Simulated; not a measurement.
Records of electronic-structure calculations.

### Simulated STM of Ag(533)

The cell holds 11 atoms: 11 Ag. Its edges and angles: a = 2.892 Å, b = 9.592 Å, c = 23.237 Å, α = 90.0°, β = 90.0°, γ = 98.7°. Vacuum lies along c.

```yaml
method: plane-wave DFT, PBE, built-in PAW; Tersoff-Hamann images (and 1 further level or step)
program: unnamed code
settings_of_one_run: cutoff 420 eV, 20×8×1 k-mesh, Fermi-Dirac occupations, smearing width 0.05 eV, surface Ag(533), biases (-0.05, -0.4, -1.2, 0.05, 0.4, 1.2) V, heights (3.5) Å, PAW set soft 2
cost: 4 runs, 13 min in all on 4 threads of Arm Neoverse V1, shared host (the runs of this entry)
notes: The program’s warnings: xc potential rough in thin density. Windows of 0.1 eV or less hold few states of the mesh, so their images are sensitive to sampling. The in-plane cell was held at the value typed in, not relaxed. Spin-orbit coupling is left out, which matters for the bands of elements this heavy.
work_function: 4.39 eV
filled_states_sample_bias_minus_0p05_v_setpoint_the_mean_density_at_3p5_a: corrugation 1.3 Å, highest over Ag
filled_states_sample_bias_minus_0p4_v_setpoint_the_mean_density_at_3p5_a: corrugation 1.3 Å, highest over Ag
filled_states_sample_bias_minus_1p2_v_setpoint_the_mean_density_at_3p5_a: corrugation 1.1 Å, highest over Ag
empty_states_sample_bias_plus_0p05_v_setpoint_the_mean_density_at_3p5_a: corrugation 2.4 Å, highest over Ag
empty_states_sample_bias_plus_0p4_v_setpoint_the_mean_density_at_3p5_a: corrugation 1.4 Å, highest over Ag
empty_states_sample_bias_plus_1p2_v_setpoint_the_mean_density_at_3p5_a: corrugation 1.3 Å, highest over Ag
```

The bright spots lie over Ag in the filled states and over Ag in the empty states, with corrugations from 1.1 to 2.4 Å. Between 3 and 5 Å the density falls as exp(−2κz) with κ from 1.03 to 1.19 Å⁻¹, so the current drops by a factor of 7.9 to 11 per ångström.

[Logs are printed without paths, hosts, clocks, repeated set-up lines and the standing remarks that a program may print on its own settings, such as how far it seeks lower states.]

[Hosts, paths, dates, database ids (printed as entryN), source tags and the programs' standing remarks are cut or masked in the printed files.]
